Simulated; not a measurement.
# Simulated STM of Mo(110)-(rectangular two-atom cell)-I, longbridge site, part 3 of 3

Aim: Tersoff-Hamann images and vacuum spectra of Mo(110)-(rectangular two-atom cell)-I, longbridge site.

Plane-wave DFT, PBE-D3(BJ), built-in PAW (the session's first sound run).

So far, work function, upper face (eV): step 2 (relaxation) 3.43.

### Step 3. Band densities for the images (continued)

Level of this step: plane-wave DFT, PBE-D3(BJ), built-in PAW; Tersoff-Hamann images.

Band density in the ca plane at fractional y = 0.000, with atoms of Mo and I within 0.2 Å of it.

Ten steps, logarithmic in the rise over the least value, from '0' (0.00 Å⁻³) to '9' (0.23 Å⁻³), each cell a mean:
```
99986434455778764345433424333210000000000000
88865444444567643345532444443210000000000000
76544445444455433456542344432110000000000000
66544567654444434567643233321100000000000000
66555678765443345688764322111000000000000000
65556888875443346888885321110000000000000000
66556788875443346788875321110000000000000000
66555577654444344578753222221100000000000000
76544456544444434456642234332100000000000000
77654444444466533455532344433210000000000000
89975434445677654345532443333210000000000000
99986434456788864345423415433210000000000000
```
Columns run along c (16.0 Å, from fractional 0.31 to 0.92 of the cell), rows up along a (4.5 Å). Atoms in or near the plane, at fractional coordinates: Mo at (0.32, 0.00), Mo at (0.41, 0.50), Mo at (0.49, 0.00), Mo at (0.58, 0.50), I at (0.66, 0.00).

Band density in the ca plane at fractional y = 0.000, with atoms of Mo and I within 0.2 Å of it.

Ten steps, logarithmic in the rise over the least value, from '0' (0.00 Å⁻³) to '9' (0.50 Å⁻³), each cell a mean:
```
99986545556788865555423424333210000000000000
89865545555678644455432444443210000000000000
77654456655566544556542344432100000000000000
66544567665555555578753233321100000000000000
66555788766555556789875322211000000000000000
65556898886555557899986421110000000000000000
65556888876555556899986321110000000000000000
66555678766555555678754322221000000000000000
76544456665566545567642234432100000000000000
88755455555577644555532345443110000000000000
99976545556688755455432444333210000000000000
99986545556888875554423325423210000000000000
```
Columns run along c (16.0 Å, from fractional 0.31 to 0.92 of the cell), rows up along a (4.5 Å). Atoms in or near the plane, at fractional coordinates: Mo at (0.32, 0.00), Mo at (0.41, 0.50), Mo at (0.49, 0.00), Mo at (0.58, 0.50), I at (0.66, 0.00).

By hand: a state at energy E under a flat barrier decays with κ = 0.512 √(barrier in eV) Å⁻¹. For the window at +0.3 V the mean barrier is 3.42 − (+0.15) = 3.27 eV, so κ = 0.93 Å⁻¹ for states at the zone centre; the fit gives 1.05 Å⁻¹. It is larger, as for states with momentum along the surface, which decay faster.

Over the biases and setpoints the corrugation runs from 0.038 to 0.58 Å.

### Step 4. A changed input

A run with a changed input: it repeats the earlier run that gave the images with kpoints.mp_grid.grid from [14, 20, 1] to [4, 5, 1]; its output block differs too.

Input file input.yaml:

```yaml
crystal:
  lattice:
    - [4.4547727215, 0.0, 0.0]
    - [0.0, 3.15, 0.0]
    - [0.0, 0.0, 26.2213855392]
  atoms:
    - { symbol: Mo, position: [0.0, 0.0, 0.3241628856] }
    - { symbol: Mo, position: [0.5, 0.5, 0.3241628856] }
    - { symbol: Mo, position: [0.0, 0.5, 0.4091082962] }
    - { symbol: Mo, position: [0.5, 0.0, 0.4091082962] }
    - { symbol: Mo, position: [0.0, 0.0, 0.4916445908] }
    - { symbol: Mo, position: [0.5, 0.5, 0.4951833203] }
    - { symbol: Mo, position: [0.0, 0.5, 0.5733194273] }
    - { symbol: Mo, position: [0.5, 0.0, 0.5777873048] }
    - { symbol: I, position: [0.0, 0.0, 0.6615961973] }
kpoints:
  mp_grid: { grid: [4, 5, 1] }
hamiltonian:
  xc: pbe
  dispersion: d3bj
scf:
  occupations: { method: fermi_dirac, width: 0.05 }
  convergence: { dr2_threshold: 1.0e-09 }
  n_extra_bands: 20
efield:
  axis: 3
  dipole_correction: true
  ramp_position: 0.97
  ramp_width: 0.06
output:
  band_densities: [{ e_range: [-1.0, 0] }, { e_range: [0, 1.0] }]
  write_potential: true
  write_density: true
  volumetric_format: npy
```

Started as:

```sh
$ dft run input.yaml --threads 4 --pin off --max-ram 6144MiB --backend cpu --events-out ev --progress --plain --runs-dir out
```

Numbers of over 12 decimals in the logs are rounded to 6 here.

The program printed:

```text
[...]
Crystal: 9 atoms, lattice volume = 367.952 Å³
Basis set: ecut = 420 eV, 7203 PW (Γ)
Bands: 85, of which v1, the nominal top of the filled ones, is band 65 counted from 1 (64 counted from 0)
Symmetry: 4 space group operations
[...]
k-points: 9 of 20
[...]
SCF iter   1: F=—  HF=-47162.232151 eV  |F-HF|=—  |Δ(HF+E_count)|=         —  Δρ=5.13e-3  dr2=1.39e0  ethr=1.77e-3  p=0.103 e·Å  D=5.08e-2 V/Å  ΔV_dip=-1.33 eV  dr2_dipole=4.69e-1  V_vac-E_F(+/−)=3.38/4.71 eV  ⟨swp⟩=8.7  Hψ=3504  notcnv=0  defer=8
[...]
SCF iter  12: F=-47162.201283 eV  HF=-47162.201283 eV  |F-HF|=5.38e-10  |Δ(HF+E_count)|=   1.08e-9  Δρ=1.61e-7  dr2=1.56e-10  ethr=1.00e-12  p=0.087 e·Å  D=4.25e-2 V/Å  ΔV_dip=-1.12 eV  dr2_dipole=4.21e-12  V_vac-E_F(+/−)=3.52/4.64 eV  ⟨swp⟩=12.4  Hψ=2310  notcnv=0
SCF 1 converged in 12 iterations: F = -47162.201283 eV  dr2 = 1.56e-10
[...]
SCF converged after 12 iterations
Free energy (F): -47162.201283 eV
[...]
Internal energy: -47162.150738 eV  (E = F + TS)
E sigma→0 (E₀):  -47162.176010 eV
Entropy (-TS):   -0.050545 eV (-5.616 meV/atom)
Fermi energy:    5.832581 eV
Dipole field:    D = 0.042543 V/Å  (p = 0.086509 e·Å, saw-weighted, corrected)
Work function:   Φ+ = 3.5243 eV   Φ− = 4.6398 eV
[...]
--- Band table (eV; the first three rows and the last of 9) ---
  k-point 0: bands = [... 61 lower, 5.3269, 5.8694, 6.1740, 6.4322, 6.5068, 6.8313, 6.8927, 6.9622, ... 16 higher]
  k-point 1: bands = [... 61 lower, 4.9646, 5.2308, 5.7746, 6.1936, 6.4697, 6.4753, 6.7123, 6.8205, ... 16 higher]
  k-point 2: bands = [... 61 lower, 4.4658, 4.8630, 4.9273, 5.2415, 5.5824, 5.6506, 6.2958, 6.5320, ... 16 higher]
  k-point 8: bands = [... 61 lower, 5.8456, 6.2210, 6.4628, 6.8222, 6.9273, 6.9924, 7.1415, 7.1748, ... 16 higher]
--- Band densities, each state counted as filled ---
  window                                       electrons  max residual (eV)  cut levels
  e_range: [-1, 0]                              6.700000             3.3e-6           0
  e_range: [0, 1]                              10.500000             9.8e-5           0
```

Run time: 13 s. Hardware: 4 threads of Arm Neoverse V1, shared host; peak memory 0.99 GiB.

```tsv
quantity	this run	earlier run	difference
work function, upper face (eV)	3.524	3.422	0.10
work function, lower face (eV)	4.640	4.658	-0.018
dipole along the normal (e·Å)	0.08651	0.09584	-0.0093
decay constant at -1 V (Å⁻¹)	1.118	1.116	0.0021
corrugation at -1 V, setpoint from 3 Å (Å)	0.6065	0.5829	0.024
decay constant at +1 V (Å⁻¹)	0.9974	0.9711	0.026
corrugation at +1 V, setpoint from 3 Å (Å)	0.3633	0.3184	0.045
```

What moves beyond 0.01 in its unit (for the dipole 0.5 % and 5e-5 e·Å, for corrugations under 0.1 Å a tenth of their size): dipole along the normal (-0.00933 e·Å), work function, upper face (+0.102 eV), corrugation at +1 V, setpoint from 3 Å (+0.0449 Å), decay constant at +1 V (+0.0263 Å⁻¹) and corrugation at -1 V, setpoint from 3 Å (+0.0236 Å), among others.

The change shows in the results, which are not taken further.

### Step 5. Varying the input

Another changed input: it repeats the earlier run that gave the images with total_charge to -1; its output block differs too.

Edit input.yaml of step 4 so:

```diff
@@ -16,3 +16,3 @@
 kpoints:
-  mp_grid: { grid: [4, 5, 1] }
+  mp_grid: { grid: [14, 20, 1] }
 hamiltonian:
@@ -34 +34,2 @@
   volumetric_format: npy
+total_charge: -1
```

The program printed:

```text
Error: efield: with total_charge ≠ 0 without external_charges — the saw-weighted dipole of a charged cell depends on the ramp position (the isolated-slab reference a dipole correction restores does not exist for a charged slab), so the field energy is ill-defined under the jellium convention; neutralise the cell or drop the efield: block, which crystal.periodic lets a charged slab do
```

It took 0.03 s on 4 threads; peak memory 0.032 GiB.

The input was rejected at the start.

The program's message: “Error: efield: with total_charge ≠ 0 without external_charges — the saw-weighted dipole of a charged cell depends on the ramp position (the isolated-slab reference a dipole correction restores does no …”

### Step 6. Summary of results

```json
{
  "work function": "3.42 eV",
  "filled states, sample bias -0.3 V, setpoint the mean density at 3 Å": "corrugation 0.51 Å, highest over Mo",
  "filled states, sample bias -0.3 V, setpoint the mean density at 5 Å": "corrugation 0.17 Å, highest over Mo",
  "filled states, sample bias -1 V, setpoint the mean density at 3 Å": "corrugation 0.58 Å, highest over Mo",
  "filled states, sample bias -1 V, setpoint the mean density at 5 Å": "corrugation 0.21 Å, highest over Mo",
  "filled states, sample bias -2 V, setpoint the mean density at 3 Å": "corrugation 0.56 Å, highest over I",
  "filled states, sample bias -2 V, setpoint the mean density at 5 Å": "corrugation 0.19 Å, highest over Mo",
  "empty states, sample bias +0.3 V, setpoint the mean density at 3 Å": "corrugation 0.34 Å, highest over I",
  "empty states, sample bias +0.3 V, setpoint the mean density at 5 Å": "corrugation 0.060 Å, highest over I",
  "empty states, sample bias +1 V, setpoint the mean density at 3 Å": "corrugation 0.32 Å, highest over I",
  "empty states, sample bias +1 V, setpoint the mean density at 5 Å": "corrugation 0.038 Å, highest over I",
  "empty states, sample bias +2 V, setpoint the mean density at 3 Å": "corrugation 0.45 Å, highest over I",
  "empty states, sample bias +2 V, setpoint the mean density at 5 Å": "corrugation 0.11 Å, highest over I"
}
```

The bright spots lie over Mo or, by bias and height, over I in the filled states and over I in the empty states, with corrugations from 0.038 to 0.58 Å. Between 3 and 5 Å the density falls as exp(−2κz) with κ from 0.80 to 1.14 Å⁻¹, so the current drops by a factor of 4.9 to 9.7 per ångström. The Tersoff-Hamann model takes an s-wave tip and leaves out forces between tip and sample. The in-plane cell was held at the value typed in, not relaxed. Spin-orbit coupling is left out, which matters for the bands of elements this heavy.

[Logs are printed without paths, hosts, clocks, repeated set-up lines and the standing remarks that a program may print on its own settings, such as how far it seeks lower states.]

[Hosts, paths, dates, database ids (printed as entryN), source tags and the programs' standing remarks are cut or masked in the printed files.]
